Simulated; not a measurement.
# What other settings do to the phonons of InBi (model cell, started as NiAs type)

Aim: a phonon run on InBi (model cell, started as NiAs type) at the usual settings, then tests of other inputs against it.

Method: DFT PBEsol, scalar-relativistic, plane waves, PAW.

This is a report of a sequence of runs, with most program output left out.

The structure was built from a prototype and need not be the compound's stable phase.

## (1) Starting point

The structure is hexagonal, space group P6_3/mmc (No. 194). Conventional cell: a = 4.182 Å, b = 4.182 Å, c = 7.899 Å, α = 90.00°, β = 90.00°, γ = 120.00°. Nearest to In lie 6 Bi at 3.12 Å. Nearest to Bi lie 6 In at 3.12 Å. Farther neighbours are not listed.

As a file:

```cif
data_structure
_symmetry_space_group_name_H-M 'P 1'
_symmetry_Int_Tables_number 1
_cell_length_a 4.1818
_cell_length_b 4.1818
_cell_length_c 7.8991
_cell_angle_alpha 90.000
_cell_angle_beta 90.000
_cell_angle_gamma 120.000
_cell_volume 119.63
loop_
_atom_site_label
_atom_site_type_symbol
_atom_site_fract_x
_atom_site_fract_y
_atom_site_fract_z
_atom_site_occupancy
In1 In 0.00000 0.00000 0.00000 1
In2 In 0.00000 0.00000 0.50000 1
Bi3 Bi 0.33333 0.66667 0.25000 1
Bi4 Bi 0.66667 0.33333 0.75000 1
```

## (2) Linear response at the zone centre

The cell comes from relaxations at this level that are not shown. The zone centre comes first: it holds the modes that light can see, as far as symmetry allows. No field response is asked, since the mesh shows no gap.

The input, input.yaml:

```yaml
crystal:
  lattice:
    - [4.1817776876, 0.0, 0.0]
    - [-2.0908888438, 3.6215257104, 0.0]
    - [0.0, 0.0, 7.8990694207]
  atoms:
    - { symbol: In, position: [0.0, 0.0, 0.0] }
    - { symbol: In, position: [0.0, 0.0, 0.5] }
    - { symbol: Bi, position: [0.3333333333, 0.6666666667, 0.25] }
    - { symbol: Bi, position: [0.6666666667, 0.3333333333, 0.75] }
kpoints:
  mp_grid: { grid: [12, 12, 6] }
hamiltonian:
  xc: pbesol
scf:
  occupations: { method: methfessel_paxton, width: 0.2 }
output:
  eigenvalues: true
phonons:
  method: dfpt
```

Run with:

```console
> dft run input.yaml --threads 4 --pin off --max-ram 7168MiB --backend cpu --events-out ev --progress --plain --runs-dir out
```

Run time: 61 s. Hardware: 4 threads of Intel Xeon 6975P-C (Granite Rapids), shared host; peak memory 3.5 GiB; 3.8 min of CPU time.

This step gave:

```yaml
volume_per_atom: 29.91 Å³
gap_on_the_k_mesh: 0 eV
sum_rule_residual_before_enforcement: 5.00e-5 eV/Å²
point_group: 6/mmm
highest_optical_mode_at_the_zone_centre_no_lo_to_term: 105.8 cm⁻¹
lowest_optical_zone_centre_mode: 57.61 cm⁻¹
```

Patterns of degenerate modes are one choice out of their space. Modes at Γ, with each element's share of the kinetic energy:

```
mode  frequency (cm⁻¹)  symmetry  In %  Bi %
   1               0.0  acoustic    35    65
   2               0.0  acoustic    35    65
   3               0.0  acoustic    35    65
   4              57.6       E2g     0   100
   5              57.6       E2g     0   100
   6              69.6       B1g     0   100
   7              74.5       E2u   100     0
   8              74.5       E2u   100     0
   9              95.6       E1u    65    35
  10              95.6       E1u    65    35
  11             102.3       A2u    65    35
  12             105.8       B2u   100     0
```

Displacements in mode 5 (57.6 cm⁻¹), the largest set to 1:
```
In1  0.00  0.00  0.00
In2  0.00  0.00  0.00
Bi3  1.00  0.24  0.00
Bi4 -1.00 -0.24  0.00
```

Displacements in mode 12 (105.8 cm⁻¹), the largest set to 1:
```
In1  0.00  0.00  1.00
In2  0.00  0.00 -1.00
Bi3  0.00  0.00  0.00
Bi4  0.00  0.00  0.00
```

Before it was imposed, the acoustic sum rule was missed by 5.0e-5 eV/Å². Small misses are needed for a sound result but don't prove that mesh and cutoff are converged. The lowest optical mode is real, 57.6 cm⁻¹.

## (3) The dispersion

Stability and thermal properties need the whole zone. Linear response on a 3×3×2 q mesh gives force constants as far as a supercell of that size would.

input.yaml, as its differences from that of step 2:

```diff
@@ -20 +20,9 @@
   method: dfpt
+  qmesh: [3, 3, 2]
+  temperatures: { t_max: 1000, t_step: 50 }
+  qpath:
+    path:
+      - [[0.0, 0.0, 0.0], [0.5, 0.0, 0.0], [0.33333333, 0.33333333, 0.0], [0.0, 0.0, 0.0], [0.0, 0.0, 0.5], [0.5, 0.0, 0.5], [0.33333333, 0.33333333, 0.5], [0.0, 0.0, 0.5]]
+      - [[0.5, 0.0, 0.5], [0.5, 0.0, 0.0]]
+      - [[0.33333333, 0.33333333, 0.5], [0.33333333, 0.33333333, 0.0]]
+    npoints: 10
```

Wall time 7.1 min (4 threads); peak memory 4.8 GiB.

Numbers from this step:

- sum-rule residual before enforcement: 7.44e-5 eV/Å²
- lowest frequency on the path: -16.69 cm⁻¹
- highest frequency on the path or at a solved wavevector: 118.7 cm⁻¹
- lowest mode on the q mesh (acoustic modes at Γ apart): -16.69 cm⁻¹

Frequencies (cm⁻¹) solved at each irreducible wavevector; negative means imaginary. Frequencies by wavevector, by row:

```csv
q in reciprocal lattice units,star,mode 1,mode 2,mode 3,mode 4,mode 10,mode 11,mode 12
0 0 0,1,0,0,0,57.6,95.6,102.3,105.8
0 0 -0.5,1,33.3,33.3,33.3,33.3,87.8,93.4,93.4
0 0.3333 0,6,-8,21.8,23.2,49.9,97.2,101.2,113.7
0 0.3333 -0.5,6,24,24,37.2,37.2,91.1,105.5,105.5
0.3333 0.3333 0,2,-14.4,40.8,40.8,47.5,95.7,95.7,118.7
0.3333 0.3333 -0.5,2,-16.7,-16.7,29.5,29.5,104.8,107.5,107.5
```

Symmetry leaves 6 wavevectors to solve. The lowest mode among them, the acoustic zeros apart, lies at q = (0.333, 0.333, -0.5) and is imaginary, 16.7i cm⁻¹, so the energy falls along it.

## (4) Test: looser force threshold

The change under test: looser force threshold. Small displacements give small forces, which a loose threshold can swamp. Against the base run the input also has finite displacements, to which this key belongs, in place of linear response, in the unit cell and a cap on SCF iterations.

input.yaml, the sections that differ from step 3:

```yaml
scf:
  occupations: { method: methfessel_paxton, width: 0.2 }
  max_iter: 100
phonons:
  method: fd
  supercell: [1, 1, 1]
  dr2_threshold: 0.0001
  amplitude: 0.002
# crystal, kpoints, hamiltonian, output: as in step 3
```

Run time: 16 s. Hardware: 4 threads; peak memory 1.2 GiB.

The run finished. A setting was moved off its sound value on purpose, so it serves as a test and not as the result.

The fault put into the input: a force threshold too loose for the displacement.

## (5) Test: response accuracy low

The change under test: response accuracy low. The key sets when the response loops end. Against the base run the input also has a 2×2×2 q mesh.

input.yaml, the sections that differ from step 4:

```yaml
scf:
  occupations: { method: methfessel_paxton, width: 0.2 }
phonons:
  method: dfpt
  qmesh: [2, 2, 2]
  temperatures: { t_max: 1000, t_step: 50 }
  qpath:
    path:
      - [[0.0, 0.0, 0.0], [0.5, 0.0, 0.0], [0.33333333, 0.33333333, 0.0], [0.0, 0.0, 0.0], [0.0, 0.0, 0.5], [0.5, 0.0, 0.5], [0.33333333, 0.33333333, 0.5], [0.0, 0.0, 0.5]]
      - [[0.5, 0.0, 0.5], [0.5, 0.0, 0.0]]
      - [[0.33333333, 0.33333333, 0.5], [0.33333333, 0.33333333, 0.0]]
    npoints: 10
  response_accuracy: low
# crystal, kpoints, hamiltonian, output: as in step 4
```

Wall time 3.1 min (4 threads); peak memory 2.8 GiB.

Numbers from this step:

```
sum-rule residual before enforcement                    : 0.002153 eV/Å²
lowest frequency on the path                            : -11.30 cm⁻¹
highest frequency on the path or at a solved wavevector : 115 cm⁻¹
lowest optical zone-centre mode                         : 57.6 cm⁻¹
lowest mode on the q mesh (acoustic modes at Γ apart)   : -8.56 cm⁻¹
```

Frequencies (cm⁻¹) solved at each irreducible wavevector; negative means imaginary. Frequencies by wavevector, by row:

```csv
q in reciprocal lattice units,star,mode 1,mode 2,mode 3,mode 4,mode 10,mode 11,mode 12
0 0 0,1,0,0,0,57.6,95.6,102.3,105.8
0 0 -0.5,1,33.3,33.3,33.3,33.3,87.8,93.4,93.4
0 -0.5 0,3,-8.6,-6.9,12.2,55.5,99.6,106.6,114.8
0 -0.5 -0.5,3,35,35,37.3,37.3,92.7,106.7,106.7
```

Patterns of degenerate modes are one choice out of their space. The modes at Γ (shares of kinetic energy by element, %):

(Unchanged from step 2.)

With response accuracy low the modes at Γ move by less than 0.1 cm⁻¹.

## (6) Test: listed wavevectors

The change under test: listed wavevectors. Wavevectors can be solved one by one, with no interpolation.

input.yaml, the sections that differ from step 5:

```yaml
phonons:
  method: dfpt
  qpoints: [[0.5, 0, 0], [0.5, 0.5, 0], [0.25, 0, 0]]
# crystal, kpoints, hamiltonian, scf, output: as in step 5
```

Run time: 4 min. Hardware: 4 threads; peak memory 5.1 GiB.

The run was cut off at the time limit after its SCF cycle had converged; no result of it is taken.

The program's message: “Warning: RAYON”

## (7) What came out

```
highest optical mode at the zone centre (no LO-TO term), base                  : 106 cm⁻¹
lowest optical zone-centre mode, base                                          : 57.6 cm⁻¹
highest optical mode at the zone centre (no LO-TO term), response accuracy low : 106 cm⁻¹
lowest optical zone-centre mode, response accuracy low                         : 57.6 cm⁻¹
```

Of the tests that ran, the largest move (5.3 cm⁻¹) comes with looser force threshold. With finite displacements and looser force threshold in place of linear response, the modes at Γ move by up to 5.3 cm⁻¹, and the result is not to be trusted. With response accuracy low the modes at Γ move by less than 0.1 cm⁻¹. With listed wavevectors the run was stopped at its time limit after 241 s, which says nothing on the setting. The base run itself has imaginary modes: it ran to its end, but the structure is not a minimum. With no gap, or one that is small against the smearing, the frequencies hang on the k mesh and the smearing, most of all near Kohn anomalies. Spin-orbit coupling is left out, which can matter for the heavy elements here. The starting cell was built on a prototype and not taken from a measurement, so the phase need not exist. These are harmonic frequencies at zero temperature: anharmonic shifts, linewidths and thermal expansion are left out.

[Logs are printed without paths, hosts, clocks, repeated set-up lines and the standing remarks that a program may print on its own settings, such as how far it seeks lower states.]

[Hosts, paths, dates, database ids (printed as entryN), source tags and the programs' standing remarks are cut or masked in the printed files.]
